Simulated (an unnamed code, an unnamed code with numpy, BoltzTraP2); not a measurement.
## Sr2TeS (invented, alpha-NaFeO2 type): polar coupling, polarons and model mobilities

Aim: how strongly do carriers in Sr2TeS (invented, alpha-NaFeO2 type) couple to the lattice, and what mobility can be expected? The cell was relaxed beforehand at this level; its volume lies 9.0 % under that of the starting entry.

Calculated with the unnamed code; DFT LDA, scalar-relativistic, plane waves, PAW.

### 1. Starting point

The structure is trigonal, space group R-3m (No. 166). Conventional cell: a = 4.377 Å, b = 4.377 Å, c = 21.659 Å, α = 90.00°, β = 90.00°, γ = 120.00°. S has 6 Sr at 3.01 Å nearest. Nearest to Te lie 6 Sr at 3.21 Å. Sr has 3 S at 3.01 Å and 3 Te at 3.21 Å nearest. Farther neighbours and most contacts between anions are not listed.

### 2. Tighter thresholds

The runs that follow take small differences, which need a base closer to rest than an ordinary relaxation gives.

input.yaml reads:

```yaml
crystal:
  lattice:
    - [2.1884642609, 1.2635104301, 7.2196604613]
    - [-2.1884642609, 1.2635104301, 7.2196604613]
    - [0.0, -2.5270208603, 7.2196604613]
  atoms:
    - { symbol: S, position: [1.0, 0.0, 0.0] }
    - { symbol: Te, position: [0.5, 0.5, 0.5] }
    - { symbol: Sr, position: [0.2580851826, 0.2580851826, 0.2580851826] }
    - { symbol: Sr, position: [0.7419148174, 0.7419148174, 0.7419148174] }
kpoints:
  mp_grid: { grid: [9, 9, 9] }
hamiltonian:
  xc: lda
scf:
  occupations: { method: fixed }
output:
  forces: true
  stress: true
  eigenvalues: true
relax:
  adjacent_minimum: "off"
  f_tol: 0.001
  max_steps: 60
  cell: { stress_tol: 0.01 }
```

Run with:

```console
> dft run input.yaml --threads 2 --pin off --max-ram 5120MiB --backend cpu --events-out ev --progress --plain --runs-dir out
```

Numbers of over 12 decimals in the logs are rounded to 6 here.

The program printed:

```text
[...]
cell:  # Å, volume = 119.8059 Å³
    - [2.188584, 1.263580, 7.220393]
    - [-2.188584, 1.263580, 7.220393]
    - [0, -2.527159, 7.220393]
  atoms:
    - { symbol: S, position: [1.0, 0.0, 5.551115123125783e-17] }
    - { symbol: Te, position: [0.5, 0.5, 0.5] }
    - { symbol: Sr, position: [0.258078, 0.258078, 0.258078] }
    - { symbol: Sr, position: [0.741922, 0.741922, 0.741922] }
[key lines of the parts left out:]
SCF converged after 6 iterations
Free energy (F): -14593.284653 eV
Fermi energy:    7.232938 eV
P = ⅓ Tr σ = -0.0004 GPa (-0.004 kbar)
```

Run time: 24 s. Hardware: 2 threads of Intel Xeon 6975P-C (Granite Rapids), shared host; peak memory 0.56 GiB; 47 s of CPU time.

Little changed from the start: no atom moved by 0.005 Å and no cell edge by 0.1 %.

Numbers from this step:

* free energy: -14593.2847 eV
* pressure: -3.56e-4 GPa
* energy per atom: -3648.3212 eV
* volume per atom: 29.95 Å³
* VBM k: 0, 0, 0
* CBM k: 0.1111, -0.4444, -0.4444
* gap on the ground-state mesh: 1.366 eV
* direct gap on the ground-state mesh: 2.035 eV

### 3. Effective masses

Central differences along 13 directions give the curvature at each extremum. Two step lengths are used, which the caption names.

input.yaml reads:

```yaml
crystal:
  lattice:
    - [2.1885842624, 1.263579713, 7.2203934449]
    - [-2.1885842624, 1.263579713, 7.2203934449]
    - [0.0, -2.5271594261, 7.2203934448]
  atoms:
    - { symbol: S, position: [1.0, 0.0, 0.0] }
    - { symbol: Te, position: [0.5, 0.5, 0.5] }
    - { symbol: Sr, position: [0.2580784848, 0.2580784848, 0.2580784848] }
    - { symbol: Sr, position: [0.7419215152, 0.7419215152, 0.7419215152] }
kpoints:
  mp_grid: { grid: [9, 9, 9] }
hamiltonian:
  xc: lda
scf:
  occupations: { method: gaussian, width: 0.01 }
  n_extra_bands: 10
output:
  eigenvalues: true
  eigenstates:
    kpoints:
      - [0.0, -0.5, -0.5]
      - [0.002786592, -0.502786592, -0.5]
      - [0.00160884, -0.49839116, -0.503217679]
      - [0.00919329, -0.49080671, -0.49080671]
      - [0.00310804, -0.500832797, -0.502275243]
      - [0.000832797, -0.50310804, -0.497724757]
      - [0.008471056, -0.49546978, -0.493499362]
      - [-0.00453022, -0.508471056, -0.506500638]
      [... 98 more points cut here ...]
checkpoint:
  read: start.run
  write: ck
  compress: false
  write_wavefunctions: false
  write_every: 100000
```

The program printed:

```text
[...]
Crystal: 4 atoms, lattice volume = 119.806 Å³
Basis set: ecut = 420 eV, 2389 PW (Γ), FFT grids on a1−a3, a2−a3, a3
Bands: 31, of which v1, the nominal top of the filled ones, is band 21 counted from 1 (20 counted from 0)
Symmetry: 12 space group operations
[...]
k-points: 85 of 729
[...]
--- Band table (eV; the first three rows and the last of 85) ---
  k-point 0: bands = [... 17 lower, 5.2585, 6.7388, 7.2329, 7.2329, 9.8079, 10.4248, 10.4248, 10.4958, ... 6 higher]
  k-point 1: bands = [... 17 lower, 5.2697, 6.5157, 6.7358, 7.0990, 10.1256, 10.2673, 10.7269, 10.7959, ... 6 higher]
  k-point 2: bands = [... 17 lower, 5.2910, 5.8106, 6.2950, 6.8309, 9.9570, 10.6453, 11.2458, 11.4455, ... 6 higher]
  k-point 84: bands = [... 17 lower, 5.3664, 5.7270, 6.6333, 6.8574, 10.0750, 10.5092, 11.0624, 11.3594, ... 6 higher]
[key lines of the parts left out:]
SCF converged after 3 iterations
Free energy (F): -14593.284653 eV
Fermi energy:    7.915818 eV
```

It took 8.2 s on 2 threads; peak memory 0.56 GiB; 16 s of CPU time.

This step gave:

```yaml
gap: 1.329 eV
least_direct_gap_at_the_extrema: 2.010 eV
```

Principal masses from central differences at 0.008 and 0.03 1/Å; none where several bands meet, where no mass tensor could be fitted or where the gap at the point is too small for a parabola. Band extrema:

| band | point | k1 | k2 | k3 | valleys in the zone | degeneracy | E - E_VBM (eV) | direct gap there (eV) | m1 (m_e) | m2 (m_e) | m3 (m_e) | DOS mass of one valley (m_e) | conductivity mass (m_e) | non-parabolicity (1/eV) |
| --- | --- | --- | --- | --- | --- | --- | --- | --- | --- | --- | --- | --- | --- | --- |
| conduction | F | 0 | -0.5 | -0.5 | 3 | 1 | 1.329 | 2.01 | 0.245 | 0.274 | 1.3 | 0.444 | 0.353 | - |
| valence | Γ | 0 | 0 | 0 | 1 | 2 | 0 | 2.575 | - | - | - | - | - | - |

The refined gap is 1.329 eV, 37 meV under the value on the ground-state mesh, which misses an extremum. Spin–orbit coupling is left out, and with these heavy atoms it can move the edges and change the masses.

### 4. Deformation potentials

Levels of different cells share no zero. Differences between bands need none; single edges are taken against a deep semicore band.

This step: DFT LDA, scalar-relativistic, plane waves, PAW (unnamed code with numpy post-processing).

This step gave:

* modulus for uniform scaling (Voigt): 47.5 GPa
* conduction volume potential: 1.932 eV, from the deepest semicore band
* valence volume potential: -1.108 eV, from the deepest semicore band
* longitudinal constants: 83.5, 83.5, 74.8 GPa, along x, y and z of the run's Cartesian frame, ions relaxed
* effective acoustic potentials: 1.85, 2.41 eV, electrons and holes, as the scattering model takes them: the volume part, with a shear part where a uniaxial potential or b and d were obtained; below cubic symmetry the r.m.s. over the strain directions that were run, each counted once
* bulk modulus: 47.5 GPa
* volume deformation potential of the gap: 3.04 eV, dE_gap/dlnV
* pressure coefficient of the gap: -64.1 meV/GPa

Central differences at +-0.005; hydro per unit volume strain; mean over a degenerate set; potential at the nuclei: smooth potential under a Gaussian of 0.2 Å, mean over atoms; neither reference gives absolute potentials. Deformation, by row:

| strain | band | point | kx (Å⁻¹) | ky (Å⁻¹) | kz (Å⁻¹) | dE/d(strain), from the electrostatic potential at the nuclei (eV) | the same from the deepest semicore band (eV) | lowest branch less the mean (eV) | highest branch less the mean (eV) |
| --- | --- | --- | --- | --- | --- | --- | --- | --- | --- |
| hydro | conduction | F | 0.718 | 0.414 | -0.29 | - | 1.932 | - | - |
| hydro | valence | Γ | 0 | 0 | 0 | - | -1.108 | 0 | 0 |
| xx | conduction | F | 0.718 | 0.414 | -0.29 | - | 2.484 | - | - |
| xx | conduction | F | 0 | -0.829 | -0.29 | - | 2.025 | - | - |
| xx | valence | Γ | 0 | 0 | 0 | - | -2.218 | -2.334 | 2.334 |
| zz | conduction | F | 0.718 | 0.414 | -0.29 | - | 1.161 | - | - |
| zz | valence | Γ | 0 | 0 | 0 | - | 1.1 | 0 | 0 |

One per cent more volume, by uniform scaling, moves the gap of 1.33 eV by +30 meV.

### 5. Linear response at Γ

Polar scattering is set by the two dielectric constants and the longitudinal optical modes, which linear response at the zone centre gives.

This step: DFT LDA, scalar-relativistic, plane waves, PAW (unnamed code).

input.yaml, the sections that differ from step 3:

```yaml
scf:
  occupations: { method: fixed }
output:
  eigenvalues: true
phonons:
  method: dfpt
  dielectric: true
  rigid_motions: translations
# crystal, kpoints, hamiltonian: as in step 3
# checkpoint: removed
```

The program printed:

```text
[...]
Crystal: 4 atoms, lattice volume = 119.806 Å³
Basis set: ecut = 420 eV, 2389 PW (Γ), exchange–correlation on 108×108×108 points (8 copies of the dense FFT grid, shifted against one another)
Bands: 26, of which v1, the nominal top of the filled ones, is band 21 counted from 1 (20 counted from 0)
[... 1 set-up line as in the run before ...]
k-points: 205 of 729 (irreducible under 2 space group operations, time reversal used)
[...]
optical modes at Γ + LO–TO along q̂ = [1.0000, 0.0000, 0.0000]:
      ω (cm⁻¹)  modes    IR ((D/Å)²/amu)
[...]
optical modes at Γ + LO–TO along q̂ = [0.0000, 1.0000, 0.0000]:
      ω (cm⁻¹)  modes    IR ((D/Å)²/amu)
[...]
optical modes at Γ + LO–TO along q̂ = [0.0000, 0.0000, 1.0000]:
      ω (cm⁻¹)  modes    IR ((D/Å)²/amu)
[...]
151.31      1             0.6104
        166.60      1             0.0000
        177.54      2            14.6977
        247.09      1             8.3669
[key lines of the parts left out:]
SCF converged after 9 iterations
Free energy (F): -14593.284655 eV
Fermi energy:    7.232939 eV
```

It took 6.1 min on 2 threads; peak memory 2.8 GiB; 12 min of CPU time.

This step gave:

```
CBM k       : 0.4444, 0.4444, -0.1111
point group : -3m
```

ε∞:

```
5.94 0.00 0.00
0.00 5.94 0.00
0.00 0.00 5.78
```

ε₀ (ions relaxed, fixed cell):

```
11.96  0.00  0.00
 0.00 11.96  0.00
 0.00  0.00 11.66
```

Born charge (rows field, columns displacement) (e), principal values of the symmetric part by kind of site:

| atom | atoms with these values | low | middle | high | mean |
| --- | --- | --- | --- | --- | --- |
| S1 | 1 | -2.61 | -2.56 | -2.56 | -2.58 |
| Te2 | 1 | -2.28 | -2.26 | -2.26 | -2.26 |
| Sr3 | 2 | 2.41 | 2.41 | 2.44 | 2.42 |

In full for Te2:

```
-2.26  0.00  0.00
 0.00 -2.26  0.00
 0.00  0.00 -2.28
```

Transverse modes. Infrared lines, with heights relative to the strongest:

| position (cm⁻¹) | label | IR intensity ((D/A)^2/amu), degenerate modes summed, relative |
| --- | --- | --- |
| 104 | Eg | 0.0 |
| 113 | Eu | 18 |
| 135 | A2u | 22 |
| 167 | A1g | 0.0 |
| 178 | Eu | 100 |
| 195 | A2u | 39 |

No LO-TO term; unit eigenvectors of the mass-weighted matrix. The modes at Γ (shares of kinetic energy by element, %):

| mode | frequency (cm⁻¹) | symmetry | S % | Te % | Sr % |
| --- | --- | --- | --- | --- | --- |
| 1 | 0.0 | - | 10 | 38 | 52 |
| 2 | 0.0 | - | 10 | 38 | 52 |
| 3 | 0.0 | - | 10 | 38 | 52 |
| 4 | 103.6 | Eg | 0 | 0 | 100 |
| 5 | 103.6 | Eg | 0 | 0 | 100 |
| 6 | 113.1 | Eu | 7 | 62 | 31 |
| 7 | 113.1 | Eu | 7 | 62 | 31 |
| 8 | 134.8 | A2u | 0 | 59 | 41 |
| 9 | 166.6 | A1g | 0 | 0 | 100 |
| 10 | 177.5 | Eu | 83 | 0 | 17 |
| 11 | 177.5 | Eu | 83 | 0 | 17 |
| 12 | 195.2 | A2u | 90 | 3 | 7 |

Displacements in mode 5 (103.6 cm⁻¹), the largest set to 1:
```
S1   0.00  0.00  0.00
Te2  0.00  0.00  0.00
Sr3 -1.00 -0.08  0.00
Sr4  1.00  0.08  0.00
```

Displacements in mode 12 (195.2 cm⁻¹), the largest set to 1:
```
S1   0.00  0.00  1.00
Te2  0.00  0.00 -0.09
Sr3  0.00  0.00 -0.11
Sr4  0.00  0.00 -0.11
```

The ions raise the dielectric constant from 5.89 to 11.9, as means over the axes. At Γ itself the modes leave out the LO-TO term; with it the longitudinal polar modes lie above their transverse partners.

### 6. Models fed with these numbers

The masses and dielectric data now enter closed formulas: Feynman's polaron for polar coupling, and, with the potentials and the stiffness, relaxation times for acoustic, polar and impurity scattering.

This step: DFT LDA, scalar-relativistic, plane waves, PAW (unnamed code with numpy post-processing).

Numbers from this step:

* electron hydrogenic level: 34.1 meV, effective-mass donor or acceptor, conductivity mass and static constant
* electron bohr radius: 17.8 Å
* hole hydrogenic level: 61.1 meV, effective-mass donor or acceptor, conductivity mass and static constant
* hole bohr radius: 9.94 Å
* Fröhlich estimate of the gap shift: -78 meV, zero-point, weak-coupling estimate
* Wannier exciton binding: 88.8, 21.9 meV, with eps_inf and with eps_static

Parabolic valleys; elastic rates added, polar scattering with in-scattering (Rode's ladder). Electrons at 300 K, model:

| n = N_ionised (cm^-3) | mobility (cm²/Vs) | \|S\| (uV/K) | conductivity (S/cm) | power factor (uW/cm K²) |
| --- | --- | --- | --- | --- |
| 1.00e15 | 95 | 1060 | 0.0152 | 0.0171 |
| 1.00e16 | 94.4 | 862 | 0.151 | 0.112 |
| 1.00e17 | 91 | 667 | 1.46 | 0.649 |
| 1.00e18 | 80.8 | 479 | 12.9 | 2.97 |
| 1.00e19 | 69.8 | 293 | 112 | 9.59 |
| 1.00e20 | 68.8 | 125 | 1100 | 17.3 |

Parabolic valleys; elastic rates added, polar scattering with in-scattering (Rode's ladder). Holes at 300 K, model:

| n = N_ionised (cm^-3) | mobility (cm²/Vs) | \|S\| (uV/K) | conductivity (S/cm) | power factor (uW/cm K²) |
| --- | --- | --- | --- | --- |
| 1.00e15 | 43.5 | 1072 | 0.00697 | 0.00802 |
| 1.00e16 | 43.3 | 875 | 0.0693 | 0.053 |
| 1.00e17 | 42.1 | 679 | 0.674 | 0.311 |
| 1.00e18 | 38 | 490 | 6.09 | 1.46 |
| 1.00e19 | 32.6 | 305 | 52.2 | 4.84 |
| 1.00e20 | 31.4 | 135 | 503 | 9.21 |

Isotropic Froehlich model, one effective LO mode; binding, v, w, mass and radius near 0 K, while the mobility takes v and w at 300 K. Polarons, by row:

| carrier | Froehlich alpha | alpha hw (meV) | Feynman binding energy (meV) | v | w | model mass v²/w² (band masses) | radius (Å) | Hellwarth mobility at 300 K (cm²/Vs) |
| --- | --- | --- | --- | --- | --- | --- | --- | --- |
| electron | 1.24 | 35.4 | 36.2 | 3.09 | 2.78 | 1.23 | 39.3 | 67.4 |
| hole | 1.5 | 42.6 | 43.7 | 3.12 | 2.75 | 1.29 | 29.6 | 29.8 |

300 K, model. Mobility against carriers; values in cm²/Vs:

| carriers (cm^-3) | electron, mobility | hole, mobility |
| --- | --- | --- |
| 1.0e15 | 95 | 43.5 |
| 1.0e16 | 94.4 | 43.3 |
| 1.0e17 | 91 | 42.1 |
| 1.0e18 | 80.8 | 38 |
| 1.0e19 | 69.8 | 32.6 |
| 1.0e20 | 68.8 | 31.4 |

Models at n = N_ionised = 1e16 cm^-3; no intervalley or optical deformation scattering. Table of electron mobility by temperature; values in cm²/Vs:

| temperature (K) | Hellwarth polaron | acoustic | polar optical | impurity | total |
| --- | --- | --- | --- | --- | --- |
| 100 | 354 | 71600 | 1300 | 15500 | 1050 |
| 150 | 153 | 39000 | 359 | 24900 | 336 |
| 200 | 102 | 25300 | 184 | 35200 | 178 |
| 300 | 67.4 | 13800 | 95.9 | 57900 | 94.4 |
| 400 | 54.2 | 8950 | 71 | 83000 | 70.1 |
| 500 | 46.8 | 6400 | 59.5 | 1.1e5 | 58.7 |
| 700 | 38.6 | 3870 | 48.2 | 1.7e5 | 47.4 |

Models at n = N_ionised = 1e16 cm^-3; no intervalley or optical deformation scattering. Table of hole mobility by temperature; values in cm²/Vs:

| temperature (K) | Hellwarth polaron | acoustic | polar optical | impurity | total |
| --- | --- | --- | --- | --- | --- |
| 100 | 155 | 13500 | 602 | 9790 | 494 |
| 150 | 67 | 7370 | 166 | 15800 | 155 |
| 200 | 44.7 | 4790 | 84.9 | 22500 | 81.7 |
| 300 | 29.8 | 2610 | 44.3 | 37200 | 43.3 |
| 400 | 24.1 | 1690 | 32.8 | 53500 | 32 |
| 500 | 20.9 | 1210 | 27.5 | 71100 | 26.7 |
| 700 | 17.4 | 731 | 22.3 | 1.1e5 | 21.4 |

Formulas: α = (e²/4πε₀ħ)(1/ε∞ − 1/ε₀)√(m/2ħω) with the density-of-states mass of one valley; Feynman's variational v and w at temperature (Ōsaka), with Hellwarth's mobility on the conductivity mass; acoustic rate ∝ D² kT g(E)/C; Brooks–Herring impurities; elastic rates added at each energy, and the polar term solved with its in-scattering on Rode's ladder of energies E ± ħω; hydrogenic level 13.6 eV · m/ε₀² on the conductivity mass. The relaxation-time rows were computed again from the same inputs, since a first pass had left out the in-scattering and read low.

The models took:

| Property | Result |
| --- | --- |
| masses from | DFT LDA, scalar-relativistic, plane waves, PAW  |
| coupling from | DFT LDA, scalar-relativistic, plane waves, PAW  |
| ε∞ | 5.889  |
| ε static | 11.86  |
| LO energy | 28.48 meV, effective (Hellwarth-Biaggio B) |
| longitudinal modulus | 80.6 GPa |
| potential reference | deepest semicore band  |
| electron DOS mass | 0.444 m_e, one valley and band |
| electron conductivity mass | 0.353 m_e |
| electron valleys or bands | 3  |
| electron deformation potential | 1.85 eV (0.5 at least) |
| hole DOS mass | 0.643 m_e, one valley and band |
| hole conductivity mass | 0.631 m_e |
| hole valleys or bands | 2  |
| hole deformation potential | 2.41 eV (0.5 at least) |

### 7. Results

- electron polaron: α = 1.24, binding 36.2 meV, Hellwarth mobility (polar modes) 67.4 cm²/Vs at 300 K
- hole polaron: α = 1.5, binding 43.7 meV, Hellwarth mobility (polar modes) 29.8 cm²/Vs at 300 K
- electron mobility, model, 300 K, 1e17 cm⁻³: 91 cm²/Vs
- hole mobility, model, 300 K, 1e17 cm⁻³: 42.1 cm²/Vs
- electron hydrogenic level: 34.1 meV, effective-mass donor or acceptor, conductivity mass and static constant
- electron bohr radius: 17.8 Å
- hole hydrogenic level: 61.1 meV, effective-mass donor or acceptor, conductivity mass and static constant
- hole bohr radius: 9.94 Å
- Fröhlich estimate of the gap shift: -78 meV, zero-point, weak-coupling estimate
- Wannier exciton binding: 88.8, 21.9 meV, with eps_inf and with eps_static

**Reading.** The relaxation-time mobilities include in-scattering, computed again from the inputs after a first pass without it. Both carriers couple with intermediate strength, and form large polarons of raised mass. The continuum model cannot tell whether a carrier traps itself on a few atoms, as holes do in many halides and oxides. Two models stand side by side: the polaron model dresses the carrier and counts polar modes alone, while the relaxation-time model keeps the bare mass and adds acoustic and impurity scattering, so their mobilities need not agree. Hellwarth's formula also reads low where kT is well under the phonon energy, by about 3kT/2ħω. For electrons at 300 K and 1e16 cm⁻³ the polar optical scattering limits the model's mobility. For holes at 300 K and 1e16 cm⁻³ the polar optical scattering limits the model's mobility. The masses differ strongly by direction, which one averaged mobility hides. These are closed-form models on parabolic, isotropic bands, good for trends. They leave out intervalley, optical deformation and piezoelectric scattering, so where polar coupling is weak the mobilities can be several times too high, for holes up to ten times. Semilocal functionals usually give gaps that are too small, and light masses that are too light along with them. Spin–orbit coupling is left out, which can shift and split bands of the heavier elements. The structure was built on a prototype and is not known to exist; its stability against other structures was not tested.

[Launcher and loader lines and one remark on files are left out of these logs.]

[Logs are printed without paths, hosts, clocks, repeated set-up lines and the standing remarks that a program may print on its own settings, such as how far it seeks lower states.]

[Hosts, paths, dates, database ids (printed as entryN), source tags and the programs' standing remarks are cut or masked in the printed files.]
